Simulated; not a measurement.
# ZrGe (model cell, started as zinc blende): phonon inputs changed

Which inputs matter for the phonons of ZrGe (model cell, started as zinc blende), and which break the run?

Program: an electronic-structure code. Level of theory: DFT LDA, scalar-relativistic, plane waves, PAW. Results are calculated unless marked as measured.

The structure was built from a prototype and need not be the compound's stable phase.

In doubt: the program warns that the response may not be converged on this k-mesh (step 3), which bears on dielectric and field responses.

**1. The structure**

It takes space group F-43m (No. 216, cubic). The conventional cell has a = 5.999 Å, b = 5.999 Å, c = 5.999 Å, α = 90.00°, β = 90.00°, γ = 90.00°. Nearest to Zr lie 4 Ge at 2.60 Å. Ge has 4 Zr at 2.60 Å nearest. Farther neighbours are not listed.

Structure file:

```cif
data_structure
_symmetry_space_group_name_H-M 'P 1'
_symmetry_Int_Tables_number 1
_cell_length_a 4.2416
_cell_length_b 4.2416
_cell_length_c 4.2416
_cell_angle_alpha 60.000
_cell_angle_beta 60.000
_cell_angle_gamma 60.000
_cell_volume 53.96
loop_
_atom_site_label
_atom_site_type_symbol
_atom_site_fract_x
_atom_site_fract_y
_atom_site_fract_z
_atom_site_occupancy
Zr1 Zr 0.00000 0.00000 0.00000 1
Ge2 Ge 0.25000 0.25000 0.25000 1
```

**2. Linear response at the zone centre**

The cell comes from relaxations at this level that are not shown. The zone centre comes first: it holds the modes that light can see, as far as symmetry allows. No field response is asked, and the gap on the mesh is small against the smearing.

Contents of input.yaml:

```yaml
crystal:
  lattice:
    - [0.0, 2.9992550633, 2.9992550633]
    - [2.9992550633, 0.0, 2.9992550633]
    - [2.9992550633, 2.9992550633, 0.0]
  atoms:
    - { symbol: Zr, position: [0.0, 0.0, 0.0] }
    - { symbol: Ge, position: [0.25, 0.25, 0.25] }
kpoints:
  mp_grid: { grid: [12, 12, 12] }
hamiltonian:
  xc: lda
scf:
  occupations: { method: gaussian, width: 0.1 }
output:
  eigenvalues: true
phonons:
  method: dfpt
```

On the command line:

```console
> dft run input.yaml --threads 4 --pin off --max-ram 7168MiB --backend cpu --events-out ev --progress --plain --runs-dir out
```

Numbers of over 12 decimals in the logs are rounded to 6 here.

Log:

```text
zone centre: on kpoints.mp_grid the ground state, and the responses unless they are solved on pairs of k-points, stand on 163 of the mesh's 1728 k-points, reduced under 8 symmetry operations, with k and −k counted as one. Each operation leaves every solved displacement unchanged or reverses it
Engine: dft, aarch64-unknown-linux-gnu
Pseudopotentials: kind: paw
Pseudopotential: Zr, paw, valence charge 12, recommended cutoff 420 eV (normal), Zr.paw
Pseudopotential: Ge, paw, valence charge 14, recommended cutoff 420 eV (normal), Ge.paw
Functional definition: SPW92
  exchange = slater_x
  correlation = pw_c
Crystal: 2 atoms, lattice volume = 53.960 Å³
Basis set: ecut = 420 eV, 1067 PW (Γ), exchange–correlation on 60×60×60 points (8 copies of the dense FFT grid, shifted against one another)
Bands: 17, of which v1, the nominal top of the filled ones, is band 13 counted from 1 (12 counted from 0)
Symmetry: 24 space group operations
k-points: 163 of 1728 (irreducible under 8 space group operations, time reversal used)
Non-local potential: Zr, projectors of the file, l = 0: 3, l = 1: 2, l = 2: 2, l = 3: 2
Non-local potential: Ge, projectors of the file, l = 0: 2, l = 1: 2, l = 2: 3, l = 3: 1
PAW form: soft (Blöchl's): semilocal exchange-correlation on the pseudo side does not see the compensation charge
PAW frozen core: Zr, regenerated for the run's functional, and the local potential with it (the file was generated under x = pbe(κ = 0.804, μ = 0.219515), c = pbe(β = 0.066725))
PAW frozen core: Ge, regenerated for the run's functional, and the local potential with it (the file was generated under x = pbe(κ = 0.804, μ = 0.219515), c = pbe(β = 0.066725))
PAW one-centre angular grid: Zr, 590 points (default); XC on 64 Gauss nodes
PAW one-centre angular grid: Ge, 590 points (default); XC on 64 Gauss nodes
Initial density: superposition of atomic densities (neutral atoms: chi_scale 0, normalization atom), corrected by the library's trained network
Initial wavefunctions: pseudopotential atomic-orbital guess
Functional: x = slater, c = lda
SCF iter   1: F=—  HF=-8292.610407 eV  |F-HF|=—  |Δ(HF+E_count)|=         —  Δρ=7.07e-3  dr2=2.72e-2  ethr=1.77e-3  ⟨swp⟩=5.0  Hψ=12152  notcnv=0
preconditioner: auto → Kerker (q_TF=auto, 2.416 Å⁻¹)  [metal: Δε(μ)=0.078 eV  Ē_g=5.395 eV  σ=0.100 eV  W_gap=0.41  n_scr=14 (ndim 8)  ℏωp=14.3 eV  f_vac=0.001  D(μ)=0.51/eV (n_scr^D=0)]
SCF iter   2: F=—  HF=-8292.605030 eV  |F-HF|=—  |Δ(HF+E_count)|=   5.38e-3  Δρ=3.48e-3  dr2=7.00e-3  ethr=1.04e-4  ⟨swp⟩=1.0  Hψ=4075  notcnv=0
SCF iter   3: F=—  HF=-8292.603445 eV  |F-HF|=—  |Δ(HF+E_count)|=   1.58e-3  Δρ=7.00e-4  dr2=4.36e-4  ethr=2.69e-5  ⟨swp⟩=2.0  Hψ=3394  notcnv=0
SCF iter   4: F=—  HF=-8292.603418 eV  |F-HF|=—  |Δ(HF+E_count)|=   2.76e-5  Δρ=3.75e-4  dr2=1.11e-4  ethr=1.68e-6  ⟨swp⟩=2.1  Hψ=4261  notcnv=0
SCF iter   5: F=—  HF=-8292.603367 eV  |F-HF|=—  |Δ(HF+E_count)|=   5.04e-5  Δρ=1.56e-4  dr2=2.06e-5  ethr=4.28e-7  ⟨swp⟩=2.0  Hψ=4227  notcnv=0
SCF iter   6: F=—  HF=-8292.603367 eV  |F-HF|=—  |Δ(HF+E_count)|=   7.24e-7  Δρ=4.10e-5  dr2=1.41e-6  ethr=7.92e-8  ⟨swp⟩=1.0  Hψ=2771  notcnv=0
SCF iter   7: F=—  HF=-8292.603367 eV  |F-HF|=—  |Δ(HF+E_count)|=   6.70e-9  Δρ=8.29e-6  dr2=6.31e-8  ethr=5.41e-9  ⟨swp⟩=2.7  Hψ=4368  notcnv=0
SCF iter   8: F=—  HF=-8292.603367 eV  |F-HF|=—  |Δ(HF+E_count)|=   6.93e-9  Δρ=2.77e-6  dr2=6.40e-9  ethr=2.43e-10  ⟨swp⟩=1.7  Hψ=3416  notcnv=0
SCF iter   9: F=—  HF=-8292.603367 eV  |F-HF|=—  |Δ(HF+E_count)|=   1.29e-9  Δρ=7.07e-7  dr2=3.50e-10  ethr=2.46e-11  ⟨swp⟩=2.1  Hψ=3446  notcnv=0
SCF iter  10: F=-8292.603367 eV  HF=-8292.603367 eV  |F-HF|=0.00e0  |Δ(HF+E_count)|=  6.91e-11  Δρ=1.32e-7  dr2=7.35e-12  ethr=1.00e-12  ⟨swp⟩=4.0  Hψ=12950  notcnv=0
SCF 1 converged in 10 iterations: F = -8292.603367 eV  dr2 = 7.35e-12
  greatest PAW one-centre occupation: 0.998 electrons in one spin orbital (limit 2), on the Ge atom at site 1 (counted from 0), in its partial waves of l = 2
DFPT response loops at Γ: preconditioner auto → Kerker (q_TF=auto, 2.416 Å⁻¹) (partly filled bands, converged f_vac=0.000); β = 1.00, the filter's whole step (`scf.mixing.beta` (0.50) is not read by the response loops under this deck's `scf.mixing.preconditioner`; to damp them name `kerker` or `kerker_dos`, under which they read `scf.mixing.beta`, and type it under 1.00, their step now; both keys bind the ground state too); Broyden in place of MSR1
SCF converged after 10 iterations
Free energy (F): -8292.603367 eV
Harris-Foulkes:  -8292.603367 eV  (|F-HF|=0.00e0)
Internal energy: -8292.599910 eV  (E = F + TS)
E sigma→0 (E₀):  -8292.601638 eV
Entropy (-TS):   -0.003457 eV (-1.728 meV/atom)
Fermi energy:    8.192380 eV
--- Per-component energies (eV) ---
  E_band       = -303.025678
  E_kinetic    = 445.180726
  E_local      = -3453.438120  (includes V_loc(G=0)·N_el)
  E_nonlocal   = 505.902186
  E_hartree    = 1426.773319
  E_xc         = -235.228956
  E_vxc        = -255.049108  (∫ρ·V_xc dr)
  E_paw        = -4789.612937  (= ΣΔE_a)
  E_vpaw       = -399.168466  (= ΣTr[D̂ρ^β])
  E_aug_tail   = 0.000350  (compensation charges beyond the density's cutoff)
  E_ewald      = -2194.455205
  E_core_change = 2.278727  (= ΣΔE_core)
  E_smearing   = -0.003457  (= −TS)
  E_closure    = 0.000000  (closes the sum)
  Σ components = -8292.603367   (vs F -8292.603367, Δ=0.00e0)
--- Band table (eV; the first three rows and the last of 163) ---
  k-point 0: bands = [... 9 lower, -0.5330, 6.6655, 6.6655, 6.6655, 9.5710, 9.5710, 11.7257, 15.3169]
  k-point 1: bands = [... 9 lower, -0.4668, 6.5435, 6.7035, 6.7035, 9.5370, 9.5370, 11.9709, 14.9065]
  k-point 2: bands = [... 9 lower, -0.2810, 6.2650, 6.8016, 6.8016, 9.4773, 9.4773, 12.5047, 13.9938]
  k-point 162: bands = [... 9 lower, 0.9540, 6.0582, 6.6746, 8.1013, 8.2601, 9.7451, 10.3684, 11.2006]
--- Phonons (Γ-DFPT): 2 representative perturbations + reference, on 163 of 1728 k-points (Σ response iterations 6) ---
  k mesh reduced under 8 symmetry operations, with k and −k counted as one. Each operation leaves every solved displacement unchanged or reverses it
  ASR residual: 5.866e-5 → 0.000e0 eV/Å²; symmetrization residual: 8.859e-6 eV/Å²
  ASR residual per site (eV/Å²): 5.87e-5 2.27e-5
  Γ frequencies (cm⁻¹): 0.00 0.00 0.00 226.41 226.41 226.41
  non-analytic LO–TO correction: not included (Born effective charges unavailable; polar crystals: no LO–TO splitting at Γ)
```

Run time: 14 s. Hardware: 4 threads of Arm Neoverse V1, shared host; peak memory 0.74 GiB; 52 s of CPU time.

Reading the cycles: dr2 is the Hartree energy of the density residual (eV), the measure of convergence; HF is the Harris–Foulkes estimate of the energy, which meets the free energy F at convergence.

Numbers from this step:

- volume per atom: 26.98 Å³
- gap on the k-mesh: 0.03306 eV
- sum-rule residual before enforcement: 5.87e-5 eV/Å²
- point group: -43m
- highest optical mode at the zone centre (no LO-TO term): 226.4 cm⁻¹
- lowest optical zone-centre mode: 226.4 cm⁻¹

Without the LO-TO term. Patterns of degenerate modes are one choice out of their space. The modes at Γ (shares of kinetic energy by element, %):

```
mode  frequency (cm⁻¹)  symmetry  Zr %  Ge %
   1               0.0  acoustic    56    44
   2               0.0  acoustic    56    44
   3               0.0  acoustic    56    44
   4             226.4        T2    44    56
   5             226.4        T2    44    56
   6             226.4        T2    44    56
```

Displacements in mode 5 (226.4 cm⁻¹), the largest set to 1:
```
Zr1 -0.80  0.00  0.00
Ge2  1.00  0.00  0.00
```

Before it was imposed, the acoustic sum rule was missed by 5.9e-5 eV/Å². Small misses are needed for a sound result but don't prove that mesh and cutoff are converged. The lowest optical mode is real, 226 cm⁻¹.

**3. The dispersion**

Stability and thermal properties need the whole zone. Linear response on a 4×4×4 q mesh gives force constants as far as a supercell of that size would.

Edit input.yaml of step 2 so:

```diff
@@ -18 +18,8 @@
   method: dfpt
+  qmesh: [4, 4, 4]
+  temperatures: { t_max: 1000, t_step: 50 }
+  qpath:
+    path:
+      - [[0.0, 0.0, 0.0], [-0.5, -0.5, 0.0], [-0.375, -0.375, 0.25]]
+      - [[-0.375, 0.0, 0.375], [0.0, 0.0, 0.0], [0.0, 0.0, 0.5], [-0.5, -0.25, 0.25], [-0.5, -0.5, 0.0]]
+    npoints: 10
```

Log:

```text
Warning: phonons: the dynamical matrix that this run interpolates holds no multipole term above the dipole-dipole one, and a site of this crystal is no centre of inversion, so its interpolated transverse optical and acoustic branches and sound speeds can stay off near Gamma, and the density of states and the thermodynamics with them. What a run solves at a wave vector of phonons.qpoints, Gamma apart, where the deck admits one, is free of this, and under fd what a larger phonons.supercell samples
[...]
Crystal: 2 atoms, lattice volume = 53.960 Å³
Basis set: ecut = 420 eV, 1067 PW (Γ), exchange–correlation on 60×60×60 points (8 copies of the dense FFT grid, shifted against one another)
Bands: 17, of which v1, the nominal top of the filled ones, is band 13 counted from 1 (12 counted from 0)
Symmetry: 24 space group operations
k-points: 72 of 1728 (time reversal used)
[...]
SCF iter   1: F=—  HF=-8292.610399 eV  |F-HF|=—  |Δ(HF+E_count)|=         —  Δρ=7.07e-3  dr2=2.72e-2  ethr=1.77e-3  ⟨swp⟩=5.0  Hψ=5394  notcnv=0
[...]
SCF iter  10: F=-8292.603367 eV  HF=-8292.603367 eV  |F-HF|=1.82e-12  |Δ(HF+E_count)|=  7.09e-11  Δρ=1.30e-7  dr2=7.09e-12  ethr=1.00e-12  ⟨swp⟩=4.1  Hψ=5718  notcnv=0
SCF 1 converged in 10 iterations: F = -8292.603367 eV  dr2 = 7.09e-12
[...]
iter 1 solved again at ethr=2.82e-8 eV; its pass at ethr=3.10e-3 eV (dr2=7.33e-6 eV) is discarded
SCF iter   1: F=—  HF=-8292.603367 eV  |F-HF|=—  |Δ(HF+E_count)|=         —  Δρ=2.83e-7  dr2=2.69e-11  ethr=2.82e-8  ⟨swp⟩=3.0  Hψ=9107  notcnv=0
eigensolver tolerance schedule: the retry pair's looser diagonalisation over-reported the residual by 272556.83 of it (diagonalisation noise at an unbounded share of the residual, at the tolerance the schedule requests for it); recorded, not acted on — ethr = c·dr2/N_el stays at c = 1.0e-1
[...]
SCF iter   2: F=—  HF=-8292.603367 eV  |F-HF|=—  |Δ(HF+E_count)|=   5.41e-8  Δρ=1.01e-7  dr2=3.56e-12  ethr=1.00e-12  ⟨swp⟩=3.0  Hψ=5623  notcnv=0
SCF iter   3: F=-8292.603367 eV  HF=-8292.603367 eV  |F-HF|=0.00e0  |Δ(HF+E_count)|=    0.00e0  Δρ=6.32e-8  dr2=1.32e-12  ethr=1.00e-12  ⟨swp⟩=1.0  Hψ=2757  notcnv=0
SCF 2 converged in 3 iterations: F = -8292.603367 eV  dr2 = 1.32e-12
k-points: 280 of 1728 (irreducible under 4 space group operations, time reversal used)
[...]
SCF iter   6: F=-8292.601909 eV  HF=-8292.601909 eV  |F-HF|=1.09e-11  |Δ(HF+E_count)|=  1.67e-10  Δρ=2.14e-7  dr2=1.94e-11  ethr=1.00e-12  ⟨swp⟩=3.7  Hψ=13961  notcnv=0
SCF 3 converged in 6 iterations: F = -8292.601909 eV  dr2 = 1.94e-11
NSCF: frozen V_eff on 280 k-points
[...]
DFPT response loops at Γ: preconditioner auto → Resta (q_TF=auto, 2.416 Å⁻¹)  ε∞=43.4 (no band partly filled); β = 1.00, the filter's whole step (`scf.mixing.beta` (0.50) is not read by the response loops at its default; to damp them type it under 1.00, their step now; it binds the ground state too); Broyden in place of MSR1
k-points: 621 of 4096 (irreducible under 4 space group operations, time reversal used)
[...]
SCF iter   6: F=-8292.601516 eV  HF=-8292.601516 eV  |F-HF|=1.82e-12  |Δ(HF+E_count)|=  2.91e-11  Δρ=1.83e-7  dr2=1.13e-11  ethr=1.00e-12  ⟨swp⟩=3.0  Hψ=30206  notcnv=0
SCF 4 converged in 6 iterations: F = -8292.601516 eV  dr2 = 1.13e-11
[...]
WARN: field response: the 16×16×16 k-mesh looks too coarse for the field response at k = (0.1250, 0.4375, -0.3750), direct gap 0.173 eV: take ε∞, Z* and everything formed from them as unconverged in the mesh. The response there varies over an interband length of 8.12 Å as this mesh's differences read it, which a coarse mesh reads short; the mesh's real-space period, 67.9 Å, is under 14 times that, 113.7 Å: inside a basis, on 18×18×18 points, no mesh in reach settles the response, and the basis was left for a k-mesh; the unit cell's calculation goes to no denser one, since its bounds end there (phonons.dielectric has them); [rest of the remark cut]
[...]
DFPT response loops at q = (0, 0, 0) (fractional): preconditioner auto → Kerker (q_TF=auto, 2.416 Å⁻¹) (partly filled bands, converged f_vac=0.000); β = 1.00, the filter's whole step (`scf.mixing.beta` (0.50) is not read by the response loops under this deck's `scf.mixing.preconditioner`; to damp them name `kerker` or `kerker_dos`, under which they read `scf.mixing.beta`, and type it under 1.00, their step now; both keys bind the ground state too); Broyden in place of MSR1
[...]
SCF converged after 10 iterations
Free energy (F): -8292.603367 eV
[...]
Internal energy: -8292.599910 eV  (E = F + TS)
E sigma→0 (E₀):  -8292.601638 eV
Entropy (-TS):   -0.003457 eV (-1.728 meV/atom)
Fermi energy:    8.192380 eV
[...]
--- Band table (eV; the first three rows and the last of 72) ---
  k-point 0: bands = [... 9 lower, -0.5330, 6.6655, 6.6655, 6.6655, 9.5710, 9.5710, 11.7257, 15.3169]
  k-point 1: bands = [... 9 lower, -0.4668, 6.5435, 6.7035, 6.7035, 9.5370, 9.5370, 11.9709, 14.9065]
  k-point 2: bands = [... 9 lower, -0.2810, 6.2650, 6.8016, 6.8016, 9.4773, 9.4773, 12.5047, 13.9938]
  k-point 71: bands = [... 9 lower, 0.9540, 6.0582, 6.6746, 8.1013, 8.2601, 9.7451, 10.3684, 11.2006]
--- Phonons (Γ-DFPT): 2 representative perturbations + reference (Σ response iterations 6) ---
  ASR residual: 5.380e-5 → 0.000e0 eV/Å²; symmetrization residual: 8.764e-6 eV/Å²
  ASR residual per site (eV/Å²): 5.38e-5 2.31e-5
  Γ frequencies (cm⁻¹): 0.00 0.00 0.00 226.41 226.41 226.41
  Unit cell's response to a homogeneous field, on a k mesh of 16×16×16: 1 representative field direction (Σ response iterations 10)
  ε∞ (high-frequency dielectric tensor):
      109.395551     0.000000     0.000000
       -0.000000   109.395551     0.000000
        0.000000    -0.000000   109.395551
  ε⁰ (static dielectric tensor): not given — the deck does not say what the cell's rigid motions are, and on a molecule in a box or a wire the rigid rotations would enter the sum over the modes at Γ. For a crystal or a slab, whose only rigid motions are the translations, set phonons.rigid_motions: translations.
  Born effective charges Z* (e; rows j = field, columns β = displacement):
    site 0:
         6.10151   -0.00000    0.00000
         0.00000    6.10151    0.00000
        -0.00000   -0.00000    6.10151
    site 1:
        -6.10151    0.00000   -0.00000
        -0.00000   -6.10151   -0.00000
         0.00000    0.00000   -6.10151
  Z* charge neutrality: 5.917e-6 e pre-enforcement
  k-mesh period / interband length: 67.9 Å / 8.12 Å = 8.35 at k = (0.1250, 0.4375, -0.3750), direct gap 0.173 eV — UNDER 14: by this measure the k-mesh is too coarse for the response
  optical modes at Γ without the LO–TO term, one row a degenerate level:
      ω (cm⁻¹)  modes    IR ((D/Å)²/amu)
        226.41      3            63.7228
  optical modes at Γ + LO–TO along q̂ = [1.0000, 0.0000, 0.0000]:
      ω (cm⁻¹)  modes    IR ((D/Å)²/amu)
        226.41      2            42.4818
        242.77      1            21.2409
  optical modes at Γ + LO–TO along q̂ = [0.0000, 1.0000, 0.0000]:
      ω (cm⁻¹)  modes    IR ((D/Å)²/amu)
        226.41      2            42.4818
        242.77      1            21.2409
  optical modes at Γ + LO–TO along q̂ = [0.0000, 0.0000, 1.0000]:
      ω (cm⁻¹)  modes    IR ((D/Å)²/amu)
        226.41      2            42.4818
        242.77      1            21.2409
--- Phonons (arbitrary-q DFPT): 8 irreducible q on the 4×4×4 mesh ---
  q = [0.0000, 0.0000, 0.0000] (star 1, of the zone-centre solve; hermiticity 2.30e-6, symmetrization 1.69e-12): -0.00 -0.00 -0.00 226.41 226.41 226.41
  q = [0.0000, 0.0000, 0.2500] (star 8, 2 solved perturbations on 936 of 1728 k-point pairs; hermiticity 1.68e-6, symmetrization 5.40e-13): -22.37 -22.37 82.22 233.20 233.20 244.48
[...]
q = [0.0000, 0.2500, 0.2500] (star 6, 4 solved perturbations in 1608 linear systems a pass and spin channel, the states on 510 of 1728 k-point pairs; hermiticity 5.85e-7, symmetrization 4.78e-13): -28.23 -28.23 90.04 224.74 224.74 239.30
[...]
sum rule: each row above includes the acoustic sum rule's correction from the zone centre's row sums; it moved no ω² by more than (0.40 cm⁻¹)²
  mesh force constants: q→R imaginary residual 2.60e-18; ASR residual 5.380e-5 → 0.000e0 eV/Å²; symmetrization residual 5.329e-15 eV/Å²
  interpolated dispersion: 63 rows × 6 modes
  density of states and harmonic sums: on the 20×20×20 q-mesh, interpolated from the force constants of a 4×4×4 supercell (with the dipole–dipole term)
  largest difference from the sums on the solved wave vectors: F 8.33e-3 eV, S 1.04e-5 and C_V 2.19e-6 eV/K
  zero-point energy: 0.049773 eV/cell   skipped modes (ω ≤ 0): 509, of them read as no rigid motion or as one in doubt: 506 (1.991e0 modes/cell left out, lowest -36.94 cm⁻¹)   left out of the sums: 3.32e-1 of the cell's modes: C_V's classical limit lies that fraction below 3 k_B per atom; for a crystal, a wire or a layer, F and S can be off by more, and a phonons.interpolated_qmesh denser along its periods is the remedy for the sampling
```

Wall time 8.1 min (4 threads); peak memory 3.6 GiB.

This step gave:

* sum-rule residual before enforcement: 5.38e-5 eV/Å²
* lowest frequency on the path: -36.94 cm⁻¹
* highest frequency on the path or at a solved wavevector: 246 cm⁻¹
* lowest mode on the q mesh (acoustic modes at Γ apart): -36.94 cm⁻¹

Frequencies (cm⁻¹) solved at each irreducible wavevector; negative means imaginary. Frequencies by wavevector, by row:

```
q in reciprocal lattice units  star  mode 1  mode 2  mode 3  mode 4  mode 5  mode 6
                        0 0 0     1       0       0       0   226.4   226.4   226.4
                     0 0 0.25     8   -22.4   -22.4    82.2   233.2   233.2   244.5
                     0 0 -0.5     4   -19.7   -19.7   122.2   227.5     238     238
                  0 0.25 0.25     6   -28.2   -28.2      90   224.7   224.7   239.3
                  0 0.25 -0.5    24   -30.3   -21.8   142.6   215.6   224.9   228.9
                 0 0.25 -0.25    12   -22.4   -17.5   126.8   221.1   227.7   233.8
                  0 -0.5 -0.5     3   -27.9   -27.9   162.5   190.3   216.5   216.5
              0.25 -0.5 -0.25     6   -36.9   -30.4   166.8   196.6   211.8   225.1
```

Symmetry leaves 8 wavevectors to solve. The lowest mode among them, the acoustic zeros apart, lies at q = (0.25, -0.5, -0.25) and is imaginary, 36.9i cm⁻¹, so the energy falls along it.

**4. Test: Anderson mixing at beta 1.5**

The change under test: Anderson mixing at beta 1.5. Strong mixing can keep the SCF from settling. Against the base run the input also has no q mesh and a cap on SCF iterations.

input.yaml, the sections that differ from step 3:

```yaml
scf:
  occupations: { method: gaussian, width: 0.1 }
  max_iter: 90
  mixing: { algorithm: anderson, beta: 1.5, ndim: 1, preconditioner: none }
phonons:
  method: dfpt
# crystal, kpoints, hamiltonian, output: as in step 3
```

Log:

```text
Error: invalid value for `scf.mixing.beta`: must be finite and in (0, 1]; got 1.5
```

Wall time 0.03 s (4 threads); peak memory 0.031 GiB.

The program refused the input before any cycle.

The program's message: “Error: invalid value for `scf.mixing.beta`: must be finite and in (0, 1]; got 1.5”

The fault put into the input: mixing far too strong.

[end of part 1 of 2]

[Logs are printed without paths, hosts, clocks, repeated set-up lines and the standing remarks that a program may print on its own settings, such as how far it seeks lower states.]

[Hosts, paths, dates, database ids (printed as entryN), source tags and the programs' standing remarks are cut or masked in the printed files.]
